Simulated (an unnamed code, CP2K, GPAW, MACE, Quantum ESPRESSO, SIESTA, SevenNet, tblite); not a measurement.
**Random packing of Ge3N4 (70 atoms) in GPAW**

Wanted: GPAW inputs and outputs for random packing of Ge3N4 (70 atoms), checked against a plane-wave reference.

Calculated with GPAW 26.7.0; the method is named at each step.

### Step 1. Set-up

The cell holds 70 atoms: 30 Ge and 40 N. Cell: a = 9.946 Å, b = 9.946 Å, c = 9.946 Å, α = 90.0°, β = 90.0°, γ = 90.0°. 70 atoms (30 Ge, 40 N) packed at random in a cube at 4.62 g/cm³ and pushed apart as soft spheres, cations and anions kept from their own kind; a start for melting by ab initio MD, not an equilibrated structure. Then every atom was moved at random, 0.02 Å r.m.s. a Cartesian component.

The yardstick, on the same geometry:

| Property | Result |
| --- | --- |
| method | Kohn-Sham DFT, PBE, PAW, plane waves (unnamed code); cutoff 420 eV, Γ point, fermi-dirac smearing of 0.05 eV; PAW set soft_2 |
| r.m.s. force component | 1.148 eV/Å |
| longest force | 3.763 eV/Å |
| pressure | -5.514 GPa |
| SCF cycles | 13 |
| time | 11 s on 4 threads of Intel Xeon Platinum 8375C at 2.90GHz (Ice Lake), shared host |
| CPU time | 36 s |

### Step 2. PBE, LCAO dzp, h 0.18 Å

Method: Kohn-Sham DFT, PBE, PAW, atomic orbitals (dzp).

Contents of run.py:

```python
import numpy as np
from ase.io import read
from gpaw import GPAW, FermiDirac

atoms = read("structure.xyz")
atoms.calc = GPAW(
    mode="lcao",
    basis="dzp",
    h=0.18,
    xc="PBE",
    kpts={"size": (1, 1, 1), "gamma": True},
    occupations=FermiDirac(0.05),
    maxiter=200,
    symmetry={"point_group": False},
    txt="gpaw.txt",
)
energy = atoms.get_potential_energy(force_consistent=True)
forces = atoms.get_forces()
print(f"energy {energy:.6f} eV")
print("forces (eV/A)")
for i, (a, f) in enumerate(zip(atoms, forces)):
    print(f"{i:4d} {a.symbol:2s} {f[0]:10.5f} {f[1]:10.5f} {f[2]:10.5f}")
print(f"Fermi level {atoms.calc.get_fermi_level():.4f} eV")
for k in range(len(atoms.calc.get_ibz_k_points())):
    for s in range(atoms.calc.get_number_of_spins()):
        e = atoms.calc.get_eigenvalues(kpt=k, spin=s)
        n = np.searchsorted(e, atoms.calc.get_fermi_level())
        print(f"k {k} spin {s} levels about the Fermi level:", np.round(e[max(n - 6, 0):n], 4).tolist(), "|", np.round(e[n:n + 6], 4).tolist())
```

Contents of structure.xyz:

```xyz
70
Lattice="9.94600 0.00000 0.00000 0.00000 9.94600 0.00000 0.00000 0.00000 9.94600" Properties=species:S:1:pos:R:3 pbc="T T T"
Ge 4.22596 0.14163 6.41079
Ge 2.42951 5.58408 8.95180
Ge 4.37415 8.55744 3.12672
Ge 2.83262 2.91537 8.44933
Ge 0.16829 0.73481 8.29218
Ge 8.36787 0.99380 0.48536
Ge 7.44597 2.05882 4.80362
Ge 9.21387 4.03221 2.26819
Ge 6.85220 7.46766 4.60052
Ge 1.79993 3.42640 6.01295
Ge 6.27971 5.80061 8.08272
Ge 8.54292 6.27483 6.31750
Ge 8.69310 9.25028 2.99206
Ge 1.27836 6.42114 1.58818
Ge 9.10397 2.72610 6.77860
Ge 7.58184 4.73817 0.30803
Ge 6.44501 1.50344 2.25088
Ge 5.72452 4.03360 5.45717
Ge 1.55595 0.95412 1.38737
Ge 7.54265 7.86460 0.75192
Ge 3.91514 7.53181 7.85147
Ge 6.60106 1.46246 8.44147
Ge 6.38722 8.68773 7.29191
Ge 4.46864 5.84765 0.88659
Ge 3.77988 3.54446 2.41409
Ge 1.99746 8.52641 6.22530
Ge 2.69169 0.03491 8.94016
Ge 0.02675 1.93738 3.84652
Ge 4.52255 5.87291 3.65695
Ge 4.90358 8.51865 0.47621
N 3.59051 9.65896 1.88596
N 8.65610 1.04851 2.31294
N 7.29092 7.44766 8.26423
N 2.66463 6.90372 2.78468
N 9.32985 7.34771 9.51305
N 2.57383 1.05905 4.85166
N 1.51478 8.51407 8.57932
N 1.48404 9.64573 3.24986
N 8.16209 9.84395 7.20548
N 3.88352 4.05638 5.06321
N 2.26669 2.78667 3.26507
N 4.85494 1.59643 9.00988
N 9.49545 0.57438 5.20643
N 5.82647 4.02455 1.41571
N 6.26121 2.49396 6.67237
N 0.15078 8.17332 6.32367
N 4.04066 5.19669 7.98863
N 7.36660 3.78087 8.36280
N 8.20704 6.62006 2.02053
N 6.16185 6.35798 0.19783
N 3.54078 2.72491 0.76236
N 4.30702 9.32895 8.35046
N 7.20747 9.39012 4.78243
N 2.38744 1.48166 7.21433
N 3.13727 7.39595 0.45105
N 7.68130 9.37291 9.59699
[... 10 atom lines left out ...]
N 7.63236 2.99902 3.11837
N 1.51786 5.45031 6.66422
N 0.34155 2.13948 0.25223
N 6.38096 9.61291 2.50351
```

Launch:

```console
$ OMP_NUM_THREADS=1 python run.py > output.txt
```

The log of the run:

```text
energy -331.237218 eV
forces (eV/A)
   0 Ge   -0.43609    2.59247   -2.12752
   1 Ge   -2.37700   -0.68529   -0.41269
   2 Ge    0.09216    0.45388    0.90480
   3 Ge    1.84044    0.13224    2.26557
   4 Ge   -0.17377   -0.95690   -0.87447
   5 Ge    0.60389    1.49438   -1.69946
   6 Ge   -0.63659   -1.50089    1.82570
   7 Ge    1.04466    0.55346    0.25007
   8 Ge    1.55987    1.48900    1.02552
   9 Ge    0.38271    2.19295   -2.08482
  10 Ge   -1.38993   -1.22590   -0.22689
  11 Ge    2.24553    0.95195   -0.43174
  12 Ge   -0.43169   -1.77941    3.20122
  13 Ge   -0.85257   -0.02891   -0.27446
  14 Ge    0.34789    1.19833    1.75933
  15 Ge   -1.22318   -1.17448    0.91698
  16 Ge   -0.82627    2.24247   -0.77816
  17 Ge   -0.78270   -0.51623    1.03470
  18 Ge    1.90245    0.33163    1.17913
  19 Ge    1.25195   -1.59962   -0.86158
  20 Ge   -1.56969   -2.87214   -1.84619
  21 Ge    0.87012    1.25850   -0.88130
  22 Ge    2.67763    2.93593   -1.27128
  23 Ge    0.15872   -1.79707    0.30252
[...]
62 N    -1.33369    0.93596   -0.28347
  63 N     0.46271   -1.33734    0.06307
  64 N     0.58937    0.96295   -0.99549
  65 N    -0.65548   -0.70455    1.34536
  66 N    -1.08409    0.53041    0.49759
  67 N     0.68432   -0.62703   -0.76107
  68 N    -1.25792   -0.81316   -1.27725
  69 N     0.92758   -3.49716    0.34676
Fermi level 5.5281 eV
k 0 spin 0 levels about the Fermi level: [5.2685, 5.2974, 5.3567, 5.3707, 5.4819, 5.5164] | [5.5564, 5.5721, 5.6555, 5.6679, 5.7339, 5.7375]
```

gpaw.txt:

```text
Input parameters:
  mode=LCAO(),
  basis={'default': 'dzp'},
  h=0.18,
  kpts=MonkhorstPack(size=(1, 1, 1), gamma=True),
  maxiter=200,
  occupations=Occupations(name='fermi-dirac', width=0.05, fixmagmom=False),
  symmetry=Symmetry(point_group=False),
  xc=XC(name='PBE')
Unit cell  # Å
| periodic |        x |        y |        z |  lengths |    angles |
|----------|----------|----------|----------|----------|-----------|
|      yes | 9.946000 | 0.000000 | 0.000000 | 9.946000 | 90.000000 |
|      yes | 0.000000 | 9.946000 | 0.000000 | 9.946000 | 90.000000 |
|      yes | 0.000000 | 0.000000 | 9.946000 | 9.946000 | 90.000000 |
Number of symmetries: 1
Symmetry operations  # r_c * U_cc + t_c -> r_c
|   | kind |            matrix            |
|---|------|------------------------------|
| 0 |  E   |  1, 0, 0,  0, 1, 0,  0, 0, 1 |
BZ-sampling:
  Number of BZ points: 1
  Number of IBZ points: 1
  Monkhorst-Pack size: [1, 1, 1]
  Monkhorst-Pack shift: [0, 0, 0]
[... lines left out ...]
  Fermi-Dirac:
[... lines left out ...]
    Stencil: 6*3+1=19 point O(h^6) finite-difference Laplacian
xc functional:
  name: PBE with 2 nearest neighbor stencil
interpolation: tri-quintic # 5. degree polynomial
convergence criteria:
- Maximum [total energy] change in last 3 cyles: 0.0005 eV / valence electron
- Maximum integral of absolute [dens]ity change: 0.0001 electrons / valence electron
- Maximum integral of absolute [eigenst]ate change: 4e-08 eV^2 / valence electron
maximum number of iterations: 200
SCF iterations
|iter     |      energy | eigst |  dens |
|---------|-------------|-------|-------|
|iter:   1| -359.184147 |      c|       |
|iter:   2| -348.368968 |      c| -0.77 |
|iter:   3| -352.514271 |      c| -0.86 |
|iter:   4| -335.656516 |      c| -0.93 |
[...]
|iter:  10| -331.190286 |      c| -1.57 |
|iter:  11| -331.114146 |      c| -1.89 |
|iter:  12| -331.075267c|      c| -2.07 |
|iter:  13| -331.066866c|      c| -2.29 |
|iter:  14| -331.063631c|      c| -2.38 |
[...]
|iter:  27| -331.053555c|      c| -3.84 |
|iter:  28| -331.053641c|      c| -3.89 |
|iter:  29| -331.053611c|      c| -4.05c|
Converged in 29 steps
Energy contributions relative to reference atoms: (reference = -1772197.995744)
Energy contributions:
  Kinetic:         513.616044
  Coulomb:        -494.420293
  Zero:              9.645782
  External:          0.000000
  Xc:             -359.711537
  Entropy:          -0.367214
  Spinorbit:         0.000000
  ----------------------------
  Free energy:    -331.237218
  Extrapolated:   -331.053611
dipole moment: (-68.616079, 3.503000, -72.601000)  # |e|*Ang
Fermi level: 5.528
Eigenvalues  # (at kpt = [0.000, 0.000, 0.000])
| band index |      eig [eV] | occ [0-2] |
|------------|---------------|-----------|
|          0 |       -11.946 |     2.000 |
|        ... |               |           |
|        152 |         5.182 |     1.998 |
|        153 |         5.262 |     1.990 |
[...]
|        167 |         5.858 |     0.003 |
|        ... |               |           |
|        195 |         7.778 |     0.000 |
Gap: 0.040 eV
Transition (v -> c):
  (s=0, k=0, n=159, [0.00, 0.00, 0.00]) -> (s=0, k=0, n=160, [0.00, 0.00, 0.00])
No difference between direct/indirect transitions
```

Banners, paths, timers and routine set-up lines are dropped from the logs unmarked, and long logs keep their key lines alone; longer cuts are marked.

Compared with the plane-wave run:

| Property | Result |
| --- | --- |
| r.m.s. force component | 1.243 eV/Å |
| r.m.s. difference of force components | 264.1 meV/Å |
| longest difference of force vectors | 890.7 meV/Å |
| force difference over r.m.s. force | 23 % |
| slope of forces against the reference's | 1.059 |
| correlation of force components | 0.9787 |

Length of the force difference by element (eV/Å):

```tsv
element	atoms	mean	most
Ge	30	0.44	0.89
N	40	0.40	0.84
```

A closer look about Ge23, which bears the longest force: 9 atoms, nearest first, numbered in the order of the input, with positions taken from that point.

```tsv
atom	x	y	z	distance (Å)	Fx	Fy	Fz (eV/Å)
Ge23	0.00	0.00	0.00	0.00	2.68	2.94	-1.27
N33	0.90	-1.24	0.97	1.82	2.75	-2.65	0.68
N60	-0.39	-1.51	-1.04	1.88	-1.26	-1.30	-0.11
N39	1.77	1.16	-0.09	2.12	-1.75	0.85	0.30
N52	-2.08	0.64	1.06	2.42	2.52	0.38	0.97
Ge1	-2.16	1.40	-0.88	2.72	-0.44	2.59	-2.13
N56	1.29	0.69	2.31	2.73	0.05	1.33	0.35
N53	0.82	0.70	-2.51	2.73	0.74	-0.12	-1.53
Ge21	-2.47	-1.16	0.56	2.79	-1.57	-2.87	-1.85
```

Atoms are counted from 1 here, from 0 in the log.

Forces lie 23 % from the reference's.

### Step 3. PBE, plane waves 550 eV

Method: Kohn-Sham DFT, PBE, PAW, plane waves.

run.py, as its differences from that of step 2:

```diff
@@ -2,3 +2,4 @@
 from ase.io import read
-from gpaw import GPAW, FermiDirac
+from gpaw import GPAW, FermiDirac, PW
+from ase.parallel import parprint as print
 
@@ -6,5 +7,3 @@
 atoms.calc = GPAW(
-    mode="lcao",
-    basis="dzp",
-    h=0.18,
+    mode=PW(550),
     xc="PBE",
@@ -14,2 +13,3 @@
     symmetry={"point_group": False},
+    nbands=366,
     txt="gpaw.txt",
@@ -22,2 +22,6 @@
     print(f"{i:4d} {a.symbol:2s} {f[0]:10.5f} {f[1]:10.5f} {f[2]:10.5f}")
+stress = -atoms.get_stress(voigt=False) * 160.21766
+print("stress (GPa, compression positive)")
+for row in stress:
+    print(" ".join(f"{x:10.4f}" for x in row))
 print(f"Fermi level {atoms.calc.get_fermi_level():.4f} eV")
```

structure.xyz is that of step 2.

Launch:

```console
$ OMP_NUM_THREADS=1 mpirun -np 2 gpaw python run.py > output.txt
```

The log of the run:

```text
energy -337.690495 eV
forces (eV/A)
   0 Ge   -0.58588    2.17672   -2.08838
   1 Ge   -1.96627   -0.71216   -0.55238
   2 Ge    0.06872    0.55530    0.91763
   3 Ge    1.75265   -0.08915    2.12685
   4 Ge   -0.15627   -0.86892   -0.76521
   5 Ge    0.57429    1.30391   -1.45314
   6 Ge   -0.54652   -1.24668    1.61642
   7 Ge    0.89299    0.44019    0.32356
   8 Ge    1.30056    1.52854    1.08549
   9 Ge    0.38324    2.23570   -1.90263
  10 Ge   -1.22665   -0.86848   -0.05008
  11 Ge    2.19223    0.68686   -0.50662
[...]
65 N    -0.69139   -0.80735    1.34151
  66 N    -1.00058    0.31681    0.63192
  67 N     0.64642   -0.78595   -0.75731
  68 N    -1.21858   -1.07397   -1.20627
  69 N     0.88167   -3.14125    0.30555
stress (GPa, compression positive)
  -15.1186    -0.7916     0.5295
   -0.7916   -14.3359    -0.6036
    0.5295    -0.6036   -12.5134
Fermi level 5.4825 eV
k 0 spin 0 levels about the Fermi level: [5.2219, 5.2508, 5.3105, 5.3232, 5.4353, 5.4694] | [5.5109, 5.5303, 5.6096, 5.6229, 5.6855, 5.688]
```

gpaw.txt:

```text
Input parameters:
  mode=PW(ecut=550.0),
  kpts=MonkhorstPack(size=(1, 1, 1), gamma=True),
  maxiter=200,
  nbands=366,
  occupations=Occupations(name='fermi-dirac', width=0.05, fixmagmom=False),
  symmetry=Symmetry(point_group=False),
  xc=XC(name='PBE')
[... lines left out ...]
  Converge bands: occupied
[... lines left out ...]
  Fermi-Dirac:
[... lines left out ...]
convergence criteria:
- Maximum [total energy] change in last 3 cyles: 0.0005 eV / valence electron
[... lines left out ...]
Converged in 30 steps
[... lines left out ...]
  Free energy:    -337.690495
[... lines left out ...]
Fermi level: 5.482
[... lines left out ...]
|------------|---------------|-----------|
|          0 |       -11.909 |     2.000 |
|        ... |               |           |
|        152 |         5.135 |     1.998 |
|        153 |         5.211 |     1.991 |
[...]
|        ... |               |           |
[...]
Gap: 0.041 eV
Transition (v -> c):
  (s=0, k=0, n=159, [0.00, 0.00, 0.00]) -> (s=0, k=0, n=160, [0.00, 0.00, 0.00])
No difference between direct/indirect transitions
Stress tensor  # eV/Ang^3
|         x |        y |         z |
|-----------|----------|-----------|
[...]
|  0.004941 | 0.089478 |  0.003768 |
| -0.003305 | 0.003768 |  0.078102 |
```

Against the reference:

* r.m.s. force component: 1.181 eV/Å
* r.m.s. difference of force components: 100.7 meV/Å
* longest difference of force vectors: 393.9 meV/Å
* force difference over r.m.s. force: 8.767 %
* slope of forces against the reference's: 1.025
* correlation of force components: 0.9967
* pressure: -13.99 GPa
* pressure difference: -8.476 GPa

This run lies far from the reference in forces at the same functional. Basis and potentials both differ; the latter hold 320 valence electrons against the reference's 620.

Against the first run (23 %), the force difference from the reference is 8.8 %.

The run ends at a pressure of -13.99 GPa, with forces up to 3.9 eV/Å.

### Step 4. PBE, LCAO sz(dzp), h 0.18 Å

Method: Kohn-Sham DFT, PBE, PAW, atomic orbitals (sz(dzp)).

run.py, as its differences from that of step 3:

```diff
@@ -2,4 +2,3 @@
 from ase.io import read
-from gpaw import GPAW, FermiDirac, PW
-from ase.parallel import parprint as print
+from gpaw import GPAW, FermiDirac
 
@@ -7,3 +6,5 @@
 atoms.calc = GPAW(
-    mode=PW(550),
+    mode="lcao",
+    basis="sz(dzp)",
+    h=0.18,
     xc="PBE",
@@ -13,3 +14,2 @@
     symmetry={"point_group": False},
-    nbands=366,
     txt="gpaw.txt",
@@ -22,6 +22,2 @@
     print(f"{i:4d} {a.symbol:2s} {f[0]:10.5f} {f[1]:10.5f} {f[2]:10.5f}")
-stress = -atoms.get_stress(voigt=False) * 160.21766
-print("stress (GPa, compression positive)")
-for row in stress:
-    print(" ".join(f"{x:10.4f}" for x in row))
 print(f"Fermi level {atoms.calc.get_fermi_level():.4f} eV")
```

structure.xyz is that of step 3.

Launch:

```console
$ OMP_NUM_THREADS=1 python run.py > output.txt
```

The log of the run:

```text
energy -294.783274 eV
forces (eV/A)
   0 Ge    0.07871    3.69551   -2.56014
   1 Ge   -3.54003   -0.44517   -0.15302
   2 Ge    0.41970    0.13949    1.29157
   3 Ge    2.59496    0.69211    3.00789
   4 Ge   -0.25499   -1.38992   -1.32155
   5 Ge    0.91143    2.36564   -2.07842
   6 Ge   -0.99492   -2.10921    2.61978
   7 Ge    1.06912    0.87149    0.51289
   8 Ge    2.11756    0.79355    0.92057
   9 Ge    0.91020    1.86370   -3.02566
  10 Ge   -1.99069   -1.80649   -0.89683
  11 Ge    2.97119    1.25336   -0.27003
  12 Ge   -0.59400   -1.79192    3.26618
  13 Ge   -1.66564    1.03034   -0.25560
  14 Ge    0.05882    0.90829    2.11774
  15 Ge   -0.79053   -1.05167    1.20661
  16 Ge   -0.21706    3.08301   -1.75441
  17 Ge   -0.23516    0.02697    1.17090
  18 Ge    2.91374    0.12901    1.38479
  19 Ge    0.24197   -1.49120   -1.03752
  20 Ge   -1.37648   -3.69724   -2.35007
  21 Ge    1.74043    1.35353   -1.21794
  22 Ge    2.52427    3.77356   -1.08631
  23 Ge    0.38519   -2.45448    0.55221
[...]
62 N    -2.91093    0.83330    0.25184
  63 N     0.62677   -1.15805    0.68778
  64 N     0.73758    1.28995   -1.33869
  65 N    -0.71681   -0.36464    1.49219
  66 N    -1.19314    1.12694   -0.22031
  67 N     0.57444    0.13089   -0.86713
  68 N    -1.58119    0.26178   -1.87820
  69 N     0.87383   -4.34988    0.69455
Fermi level 5.9903 eV
k 0 spin 0 levels about the Fermi level: [5.7482, 5.8441, 5.8563, 5.9657, 5.9839, 5.989] | [6.0341, 6.1086, 6.1264, 6.192, 6.232, 6.2923]
```

gpaw.txt:

```text
Input parameters:
  mode=LCAO(),
  basis={'default': 'sz(dzp)'},
  h=0.18,
  kpts=MonkhorstPack(size=(1, 1, 1), gamma=True),
  maxiter=200,
  occupations=Occupations(name='fermi-dirac', width=0.05, fixmagmom=False),
  symmetry=Symmetry(point_group=False),
  xc=XC(name='PBE')
Unit cell  # Å
| periodic |        x |        y |        z |  lengths |    angles |
[... lines left out ...]
  Fermi-Dirac:
[... lines left out ...]
convergence criteria:
- Maximum [total energy] change in last 3 cyles: 0.0005 eV / valence electron
[... lines left out ...]
Converged in 27 steps
[... lines left out ...]
  Free energy:    -294.783274
  Extrapolated:   -294.588440
dipole moment: (-68.446831, 2.853543, -72.898236)  # |e|*Ang
Fermi level: 5.990
Eigenvalues  # (at kpt = [0.000, 0.000, 0.000])
| band index |      eig [eV] | occ [0-2] |
|------------|---------------|-----------|
|          0 |       -12.082 |     2.000 |
|        ... |               |           |
|        153 |         5.707 |     1.993 |
|        154 |         5.712 |     1.992 |
[...]
|        168 |         6.351 |     0.001 |
|        ... |               |           |
|        195 |         8.215 |     0.000 |
Gap: 0.045 eV
Transition (v -> c):
  (s=0, k=0, n=160, [0.00, 0.00, 0.00]) -> (s=0, k=0, n=161, [0.00, 0.00, 0.00])
No difference between direct/indirect transitions
```

Hardware: 1 thread.

Compared with the plane-wave run:

| Item | Value |
| --- | --- |
| r.m.s. force component | 1.557 eV/Å |
| r.m.s. difference of force components | 828.3 meV/Å |
| longest difference of force vectors | 2257 meV/Å |
| force difference over r.m.s. force | 72.14 % |
| slope of forces against the reference's | 1.159 |
| correlation of force components | 0.8548 |

This is a coarse setting, run to see what it loses.

Against the first run (23 %), the force difference from the reference is 72 %, with 280 basis functions against 910: the smaller basis costs accuracy.

(Continued in part 2 of 2.)

[Also dropped from logs without a mark: logging warnings of Python, and SIESTA's first energy breakdown and zero terms.]

[Logs are printed without paths, hosts, clocks, repeated set-up lines and the standing remarks that a program may print on its own settings, such as how far it seeks lower states.]

[Hosts, paths, dates, database ids (printed as entryN), source tags and the programs' standing remarks are cut or masked in the printed files.]

[This study's Quantum ESPRESSO runs used version 7.5.]
